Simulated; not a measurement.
# Ti (model cell, started as body-centred cubic): from the cell to its phonons

Wanted: phonon frequencies of Ti (model cell, started as body-centred cubic) and what follows from them.

Main program and level: unnamed code; DFT LDA, scalar-relativistic, plane waves, PAW; PAW set soft_1.

This is not the structure that Ti takes at ambient pressure and room temperature (hexagonal, No. 194); it is a model or a phase of other conditions.

**1. The structure**

Symmetry: Im-3m, No. 229, cubic system. Conventional cell: a = 3.250 Å, b = 3.250 Å, c = 3.250 Å, α = 90.00°, β = 90.00°, γ = 90.00°. Nearest to Ti lie 8 Ti at 2.81 Å.

**2. Rough relaxation**

A rough relaxation comes first, because large forces or stress need no tight tolerances yet.

The input, input.yaml:

```yaml
crystal:
  lattice:
    - [-1.625, 1.625, 1.625]
    - [1.625, -1.625, 1.625]
    - [1.625, 1.625, -1.625]
  atoms:
    - { symbol: Ti, position: [0.0, 0.0, 0.0] }
kpoints:
  mp_grid: { grid: [8, 8, 8] }
hamiltonian:
  xc: lda
  pseudopotentials: { kind: paw, paw: { folder: soft_1 }, xc_functional: pbe }
scf:
  occupations: { method: gaussian, width: 0.1 }
output:
  forces: true
  stress: true
  eigenvalues: true
relax:
  adjacent_minimum: "off"
  f_tol: 0.05
  max_steps: 80
  cell: { stress_tol: 0.5 }
```

Run with:

```
dft run input.yaml --threads 8 --pin off --max-ram 16384MiB --backend cpu --events-out ev --progress --plain --runs-dir out
```

Numbers of over 12 decimals in the logs are rounded to 6 here.

Output:

```text
The last accepted step is kept in <dir> (removed where the run ends without a failure and the disk answers)
Engine: dft, x86_64-unknown-linux-gnu
Pseudopotentials: kind: paw
Pseudopotential: Ti, paw, valence charge 12, recommended cutoff 420 eV (normal), soft_1/Ti.paw
Functional definition: SPW92
  exchange = slater_x
  correlation = pw_c
Crystal: 1 atoms, lattice volume = 17.164 Å³
[...]
--- Relaxed structure (4 steps of the walk, 4 accepted, 1 SCFs on fresh bases) ---
  F+E_penalty+E_count = -2450.22599901 eV   max|allowed force component| = 0.000e0 eV/Å   (the final SCF, on the basis selected at the relaxed cell)
  cell:  # Å, volume = 15.8929 Å³
    - [-1.583852, 1.583852, 1.583852]
    - [1.583852, -1.583852, 1.583852]
    - [1.583852, 1.583852, -1.583852]
  atoms:
    - { symbol: Ti, position: [0.0, 0.0, 0.0] }
[key lines of the parts left out:]
SCF converged after 3 iterations
Free energy (F): -2450.225999 eV
Fermi energy:    14.124103 eV
P = ⅓ Tr σ = -0.0197 GPa (-0.197 kbar)
```

It took 0.41 s on 8 threads of AMD EPYC 9B45 (Zen 5), shared host; peak memory 0.33 GiB.

Step by step:

```
step  energy less that of the first step (eV)  largest force component (eV/Å)  pressure (GPa)  volume (Å³)
   1                                   0.0000                          0.0000           -8.35        17.16
   2                                  -0.0107                          0.0000            8.63        14.92
   3                                  -0.0351                          0.0000           -0.72        15.98
   4                                  -0.0353                          0.0000           -0.03        15.89
  5*                                  -0.0351                          0.0000           -0.02        15.89
```

Relaxation steps marked * repeat the geometry before them on a plane-wave basis chosen anew for their cell, so energy and pressure can jump there.

```
conventional cell, symmetrised  before  after  change
                         a (Å)   3.250  3.168  -2.5 %
                         b (Å)   3.250  3.168  -2.5 %
                         c (Å)   3.250  3.168  -2.5 %
              volume (Å³/atom)   17.16  15.89  -7.4 %
```

Final coordinates:

```xyz
1
Lattice="-1.5839 1.5839 1.5839 1.5839 -1.5839 1.5839 1.5839 1.5839 -1.5839" Properties=species:S:1:pos:R:3 pbc="T T T"
Ti    0.0000    0.0000    0.0000
```

This step gave:

| Property | Result |
| --- | --- |
| pressure | -0.01973 GPa |
| volume per atom | 15.89 Å³ |
| gap on the k-mesh | 0 eV |

In this step the volume went from 17.16 to 15.89 Å³/atom.

**3. Bringing the structure to rest**

The cell and atoms are relaxed, since residual forces and stress would shift the frequencies.

input.yaml, the sections that differ from step 2:

```yaml
crystal:
  lattice:
    - [-1.5838515215, 1.5838515215, 1.5838515215]
    - [1.5838515215, -1.5838515215, 1.5838515215]
    - [1.5838515215, 1.5838515215, -1.5838515215]
  atoms:
    - { symbol: Ti, position: [0.0, 0.0, 0.0] }
kpoints:
  mp_grid: { grid: [18, 18, 18] }
output:
  forces: true
  stress: true
  eigenvalues: true
  write_density: true
  write_potential: true
  elf: true
  volumetric_format: npy
relax:
  adjacent_minimum: "off"
  f_tol: 0.005
  max_steps: 80
  cell: { stress_tol: 0.05 }
# hamiltonian, scf: as in step 2
```

Output:

```text
[...]
Crystal: 1 atoms, lattice volume = 15.893 Å³
Basis set: ecut = 420 eV, 321 PW (Γ)
Bands: 10, of which v1, the nominal top of the filled ones, is band 6 counted from 1 (5 counted from 0)
Symmetry: 48 space group operations
[...]
k-points: 195 of 5832
[...]
SCF iter   1: F=—  HF=-2450.390395 eV  |F-HF|=—  |Δ(HF+E_count)|=         —  Δρ=5.46e-2  dr2=4.85e-1  ethr=3.10e-3  ⟨swp⟩=4.3  Hψ=10263  notcnv=0
[...]
SCF iter   6: F=-2450.224257 eV  HF=-2450.224257 eV  |F-HF|=3.37e-9  |Δ(HF+E_count)|=   4.80e-7  Δρ=4.56e-6  dr2=2.44e-9  ethr=8.33e-10  ⟨swp⟩=8.2  Hψ=12192  notcnv=0
SCF 1 converged in 6 iterations: F = -2450.224257 eV  dr2 = 2.44e-9
[...]
relax step   1: F+E_penalty+E_count = -2450.22425671 eV  Δ(F+E_penalty+E_count) = +0.000e0 eV  max|allowed force component| = 0.000e0 eV/Å  Δτ_max = 0.0000 Å  P = -0.294 GPa  Ω = 15.893 Å³  (6 SCF iters, dr2 threshold 1.00e-7 eV, accepted)
Crystal: 1 atoms, lattice volume = 15.837 Å³
[...]
SCF iter   3: F=-2450.224295 eV  HF=-2450.224295 eV  |F-HF|=1.03e-7  |Δ(HF+E_count)|=   3.17e-7  Δρ=1.63e-5  dr2=1.05e-8  ethr=8.33e-10  ⟨swp⟩=7.7  Hψ=11768  notcnv=0
SCF 2 converged in 3 iterations: F = -2450.224295 eV  dr2 = 1.05e-8
relax step   2: F+E_penalty+E_count = -2450.22429500 eV  Δ(F+E_penalty+E_count) = -3.829e-5 eV  max|allowed force component| = 0.000e0 eV/Å  Δτ_max = 0.0000 Å  P = +0.126 GPa  Ω = 15.837 Å³  energy of the carried Pulay correction = +8.344e-6 eV  (3 SCF iters, dr2 threshold 1.00e-7 eV, accepted)
Crystal: 1 atoms, lattice volume = 15.854 Å³
[...]
SCF iter   2: F=-2450.224299 eV  HF=-2450.224299 eV  |F-HF|=3.62e-9  |Δ(HF+E_count)|=   1.69e-8  Δρ=6.76e-6  dr2=3.97e-9  ethr=2.81e-10  ⟨swp⟩=4.0  Hψ=9199  notcnv=0
SCF 3 converged in 2 iterations: F = -2450.224299 eV  dr2 = 3.97e-9
relax step   3: F+E_penalty+E_count = -2450.22429884 eV  Δ(F+E_penalty+E_count) = -3.838e-6 eV  max|allowed force component| = 0.000e0 eV/Å  Δτ_max = 0.0000 Å  P = -0.002 GPa  Ω = 15.854 Å³  energy of the carried Pulay correction = +5.847e-6 eV  (2 SCF iters, dr2 threshold 3.97e-8 eV, accepted)
[...]
SCF iter   5: F=-2450.224293 eV  HF=-2450.224293 eV  |F-HF|=4.55e-13  |Δ(HF+E_count)|=  8.19e-12  Δρ=9.86e-8  dr2=3.96e-13  ethr=1.00e-12  ⟨swp⟩=4.1  Hψ=6269  notcnv=0
SCF 4 converged in 5 iterations: F = -2450.224293 eV  dr2 = 3.96e-13
relax step   4: F+E_penalty+E_count = -2450.22429279 eV  Δ(F+E_penalty+E_count) = +6.046e-6 eV  max|allowed force component| = 0.000e0 eV/Å  Δτ_max = 0.0000 Å  P = -0.002 GPa  Ω = 15.854 Å³  stress off target by 1.76e-3 GPa  SCF on the basis re-selected at this cell (its energy is not comparable with the rows above)  (5 SCF iters)
[...]
SCF converged after 5 iterations
Free energy (F): -2450.224293 eV
[...]
Internal energy: -2450.213570 eV  (E = F + TS)
E sigma→0 (E₀):  -2450.218931 eV
Entropy (-TS):   -0.010723 eV (-10.723 meV/atom)
Fermi energy:    14.178183 eV
[...]
--- Stress (GPa, compression-positive) ---
       -0.001764      -0.000000      -0.000000
       -0.000000      -0.001764      -0.000000
        0.000000      -0.000000      -0.001764
  P = ⅓ Tr σ = -0.0018 GPa (-0.018 kbar)
--- Band table (eV; the first three rows and the last of 195) ---
[...]
--- Relaxed structure (3 steps of the walk, 3 accepted, 1 SCFs on fresh bases) ---
[...]
cell:  # Å, volume = 15.8538 Å³
    - [-1.582551, 1.582551, 1.582551]
    - [1.582551, -1.582551, 1.582551]
    - [1.582551, 1.582551, -1.582551]
  atoms:
    - { symbol: Ti, position: [0.0, 0.0, 0.0] }
```

Run time: 0.76 s. Hardware: 8 threads; peak memory 0.41 GiB; 4 s of CPU time.

Little changed from the start: no atom moved by 0.005 Å and no cell edge by 0.1 %.

This step gave:

```
pressure        : -0.001764 GPa
volume per atom : 15.85 Å³
```

Electrostatic potential energy in the ac plane of the conventional cell at fractional y = 0.000, with atoms of Ti within 0.2 Å of it. With pseudopotentials it is smooth inside the atoms' cores, unlike the true potential.

Ten even steps from '0' (-28 eV) to '9' (16 eV), each cell a mean:
```
00036999985200
00147999986310
12468999998532
55789999999865
88999999999988
99999999999999
99999999999999
99999999999999
89999999999999
66789999999876
23578999998643
01257999997410
00136999985200
00026899985100
```
Columns run along a (3.2 Å; values clipped at the 3rd and 97th percentile), rows up along c (3.2 Å), edges of the conventional cell, whose origin can differ from the input's. Atoms in or near the plane, at fractional coordinates: Ti at (0.00, 0.00).

ELF in the ac plane of the conventional cell at fractional y = 0.000, with atoms of Ti within 0.2 Å of it. It is the smooth field of the valence electrons, not physical close to the nuclei.

Ten even steps from '0' (0.16) to '9' (0.72), each cell a mean:
```
99951034201799
99830145300599
76410256510157
21001466631001
00024566653100
22456555566532
45666655566654
33456655566543
00135566554210
10002566641001
65200356520135
99620146400489
99950035201699
79961034202799
```
Columns run along a (3.2 Å), rows up along c (3.2 Å), edges of the conventional cell, whose origin can differ from the input's. Atoms in or near the plane, at fractional coordinates: Ti at (0.00, 0.00).

Valence density in the ac plane of the conventional cell at fractional y = 0.000, with atoms of Ti within 0.2 Å of it. It is the smooth field of the valence electrons, not physical close to the nuclei.

Values in e/Å³, 14 rows by 14 columns, each cell a mean:
```
11  9  5  2  1  0  0  0  0  0  1  2  6  9
 7  6  3  1  0  0  0  0  0  0  0  1  4  6
 3  2  1  0  0  0  0  0  0  0  0  1  1  2
 1  1  0  0  0  0  0  0  0  0  0  0  0  1
 0  0  0  0  0  0  0  0  0  0  0  0  0  0
 0  0  0  0  0  0  0  0  0  0  0  0  0  0
 0  0  0  0  0  0  0  0  0  0  0  0  0  0
 0  0  0  0  0  0  0  0  0  0  0  0  0  0
 0  0  0  0  0  0  0  0  0  0  0  0  0  0
 1  0  0  0  0  0  0  0  0  0  0  0  0  1
 2  1  1  0  0  0  0  0  0  0  0  0  1  2
 5  4  2  1  0  0  0  0  0  0  0  1  3  5
10  8  4  1  0  0  0  0  0  0  1  2  6  9
12 10  5  2  1  0  0  0  0  0  1  3  7 11
```
Columns run along a (3.2 Å), rows up along c (3.2 Å), edges of the conventional cell, whose origin can differ from the input's. Atoms in or near the plane, at fractional coordinates: Ti at (0.00, 0.00).

In this step the volume went from 15.89 to 15.85 Å³/atom.

**4. Relaxing to small forces for the phonons**

Phonons need a cell at rest on their own settings, so the relaxation is repeated with tight tolerances on forces and stress, using the mesh and the filling of the phonon run that follows.

input.yaml, the sections that differ from step 3:

```yaml
crystal:
  lattice:
    - [-1.582551038, 1.582551038, 1.582551038]
    - [1.582551038, -1.582551038, 1.582551038]
    - [1.582551038, 1.582551038, -1.582551038]
  atoms:
    - { symbol: Ti, position: [0.0, 0.0, 0.0] }
scf:
  occupations: { method: methfessel_paxton, width: 0.2 }
relax:
  adjacent_minimum: "off"
  f_tol: 0.001
  max_steps: 60
  cell: { stress_tol: 0.01 }
# kpoints, hamiltonian, output: as in step 3
```

Output:

```text
[...]
Crystal: 1 atoms, lattice volume = 15.854 Å³
Basis set: ecut = 420 eV, 321 PW (Γ)
Bands: 10, of which v1, the nominal top of the filled ones, is band 6 counted from 1 (5 counted from 0)
Symmetry: 48 space group operations
[...]
k-points: 195 of 5832
[...]
0.000000      -0.000000      -0.000539
  P = ⅓ Tr σ = -0.0005 GPa (-0.005 kbar)
--- Band table (eV; the first three rows and the last of 195) ---
[...]
--- Relaxed structure (3 steps of the walk, 3 accepted, 1 SCFs on fresh bases) ---
[...]
cell:  # Å, volume = 15.8424 Å³
    - [-1.582173, 1.582173, 1.582173]
    - [1.582173, -1.582173, 1.582173]
    - [1.582173, 1.582173, -1.582173]
  atoms:
    - { symbol: Ti, position: [0.0, 0.0, 0.0] }
[key lines of the parts left out:]
SCF converged after 4 iterations
Free energy (F): -2450.219291 eV
Fermi energy:    14.189832 eV
```

Wall time 0.71 s (8 threads); peak memory 0.39 GiB.

Little changed from the start: no atom moved by 0.005 Å and no cell edge by 0.1 %.

Numbers from this step:

```
pressure        : -5.39e-4 GPa
volume per atom : 15.84 Å³
```

Valence density in the ac plane of the conventional cell at fractional y = 0.000, with atoms of Ti within 0.2 Å of it. It is the smooth field of the valence electrons, not physical close to the nuclei.

Ten even steps from '0' (0 e/Å³) to '9' (12 e/Å³), each cell a mean:
```
87310000000157
54200000000135
21000000000011
00000000000000
00000000000000
00000000000000
00000000000000
00000000000000
00000000000000
00000000000000
11000000000001
43100000000023
86310000000147
98410000000258
```
Columns run along a (3.2 Å), rows up along c (3.2 Å), edges of the conventional cell, whose origin can differ from the input's. Atoms in or near the plane, at fractional coordinates: Ti at (0.00, 0.00).

ELF in the ac plane of the conventional cell at fractional y = 0.000, with atoms of Ti within 0.2 Å of it. It is the smooth field of the valence electrons, not physical close to the nuclei.

Ten even steps from '_' (0.16) to '@' (0.72), each cell a mean:
```
@@@@@@++..__--==::__..##@@@@
@@@@%%--__..==++--____++@@@@
##**==..__::++**++..__..++##
::..____..==******--..____..
______::==++******++--..____
::::==++**++++++++****++--::
==++********++++++******++==
----==++****++++++****++==--
____..--++++****++++==::..__
..______::++******==..____..
**++::____--++**++::__..--++
@@@@**::__..==**==____==%%@@
@@@@@@++____--++::__..**@@@@
##@@@@**..__--==::__::##@@@@
```
Columns run along a (3.2 Å), rows up along c (3.2 Å), edges of the conventional cell, whose origin can differ from the input's. Atoms in or near the plane, at fractional coordinates: Ti at (0.00, 0.00).

Electrostatic potential energy in the ac plane of the conventional cell at fractional y = 0.000, with atoms of Ti within 0.2 Å of it. With pseudopotentials it is smooth inside the atoms' cores, unlike the true potential.

Values in eV, 14 rows by 14 columns, each cell a mean:
```
-28 -28 -24 -15   1  12  15  16  14   9  -4 -18 -26 -28
-27 -26 -20  -9   5  13  15  16  15  11   1 -13 -23 -26
-20 -17 -10   1  10  14  15  16  15  13   8  -2 -13 -18
 -5  -3   4  10  13  15  16  16  16  14  12   8   1  -4
  9  10  12  13  15  15  16  16  16  15  14  13  11   9
 14  14  15  15  16  16  16  16  16  16  16  15  15  14
 15  16  16  16  16  16  16  16  16  16  16  16  16  16
 15  15  15  16  16  16  16  16  16  16  16  15  15  15
 11  12  13  14  15  16  16  16  16  15  15  14  13  12
 -1   2   7  11  13  15  16  16  16  15  13  10   5   1
-16 -14  -6   4  11  14  16  16  15  13  10   1  -9 -15
-25 -24 -17  -6   7  13  15  16  15  12   4 -10 -20 -24
-28 -28 -24 -14   2  12  15  16  14  10  -3 -17 -26 -28
-28 -28 -25 -16  -1  11  15  15  14   9  -5 -20 -27 -28
```
Columns run along a (3.2 Å; values clipped at the 3rd and 97th percentile), rows up along c (3.2 Å), edges of the conventional cell, whose origin can differ from the input's. Atoms in or near the plane, at fractional coordinates: Ti at (0.00, 0.00).

The forces vanish by symmetry and the pressure is -0.001 GPa, within the tolerances set. The cell now holds 15.84 Å³/atom.

(Part 1 of 2 ends here.)

[Logs are printed without paths, hosts, clocks, repeated set-up lines and the standing remarks that a program may print on its own settings, such as how far it seeks lower states.]

[Hosts, paths, dates, database ids (printed as entryN), source tags and the programs' standing remarks are cut or masked in the printed files.]
